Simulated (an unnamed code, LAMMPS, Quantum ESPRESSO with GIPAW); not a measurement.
# Si5Ba5O15: which units give the 29Si lines?

The model is a silicate glass of 25 atoms, Si5Ba5O15, relaxed by DFT. Its 29Si parameters were calculated by GIPAW (PBE, shifts against TMS).

Simulated spectrum: 29Si MAS at 15 kHz, 9.4 T (79.6 MHz), lines broadened by 2 ppm; rigid lattice, with dipolar and J couplings left out.

δ (ppm), intensity and a bar:
```
    -72.0       0.00 
    -72.8       0.00 
    -73.6       0.01 
    -74.5       0.01 
    -75.3       0.01 
    -76.1       0.01 
    -77.0       0.02 #
    -77.8       0.04 #
    -78.7       0.14 ####
    -79.5       0.51 ###############
    -80.3       0.94 ############################
    -80.5       0.96 #############################
    -81.2       0.74 ######################
    -82.0       0.61 ##################
    -82.8       0.93 ############################
    -83.1       0.96 #############################
    -83.7       0.76 #######################
    -84.5       0.32 #########
    -85.4       0.31 #########
    -86.2       0.75 ######################
    -86.9       1.00 ##############################
    -87.0       0.98 ##############################
    -87.9       0.80 ########################
    -88.7       0.96 #############################
    -89.0       1.00 ##############################
    -89.5       0.83 #########################
    -90.4       0.36 ###########
    -91.2       0.29 #########
    -92.1       0.70 #####################
    -92.7       0.94 ############################
    -92.9       0.92 ###########################
    -93.7       0.46 ##############
    -94.6       0.12 ####
    -95.4       0.04 #
    -96.3       0.02 #
    -97.1       0.01 
    -97.9       0.01 
    -98.8       0.01 
    -99.6       0.00 
   -100.4       0.00 
   -101.2       0.00
```

Well-separated maxima, weaker and overlapping ones left out (ppm: height): -80.5: 0.96, -83.1: 0.96, -86.9: 1.00, -89.0: 1.00, -92.7: 0.94.

```
line  δ_iso (ppm)  span on the shift scale (ppm)
   1        -80.4                           59.0
   2        -83.1                           87.6
   3        -86.8                           88.7
   4        -89.1                           56.5
   5        -92.7                           59.7
```

Which structural unit stands behind each line?

In the model: Q1: line 1; Q2: lines 2, 3, 4; Q3: line 5. Some classes lie closer than the error of the calculation, or overlap, so these parameters alone don't settle every line.

```
atom  surroundings    further  mean bond (Å)  bridge angle (°)  δ_iso (ppm)
 Si2            Q1  next 1 Si          1.655               126        -80.4
 Si3            Q2  next 2 Si          1.660               130        -83.1
 Si1            Q2  next 2 Si          1.656               138        -86.8
 Si5            Q2  next 2 Si          1.638               134        -89.1
 Si4            Q3  next 3 Si          1.646               141        -92.7
```

The mean 29Si shift falls with the number of bridging anions, by 6 ppm per bridge from Q1 to Q3, the order on which Qn assignments rest, though with so few atoms angles weigh in as well. The shares of structural units belong to this one small cell, cooled at 100 K/ps, and are not those of a real glass. Spin-orbit coupling is missing, which matters for the heavy atoms and their light neighbours. The k mesh (2×2×2, shifted) is coarse and was not converged for this cell. The reference line of 29Si has a scatter of 1.4 ppm.

Measured cost of this study's runs, whether or not they are used above (PBE, BaSiO3, 25 atoms, k-mesh 2×2×2, cutoff 50 Ry), all on 4 MPI ranks of Arm Neoverse V1, shared host:

| program | run | wall time |
| --- | --- | --- |
| Quantum ESPRESSO's pw.x | SCF | 3.8 min |
| Quantum ESPRESSO's gipaw.x | NMR shieldings | 38 min |

Each time is that of one step. Some steps read the files of earlier runs, which need not all be listed here.

[Logs are printed without paths, hosts, clocks, repeated set-up lines and the standing remarks that a program may print on its own settings, such as how far it seeks lower states.]

[Hosts, paths, dates, database ids (printed as entryN), source tags and the programs' standing remarks are cut or masked in the printed files.]

[Where a shifted k mesh is named, it is that of the shielding runs; field gradients and relaxations by the unnamed code can have run on the unshifted mesh.]

[This study's Quantum ESPRESSO runs used a patched development version (8.0dev).]
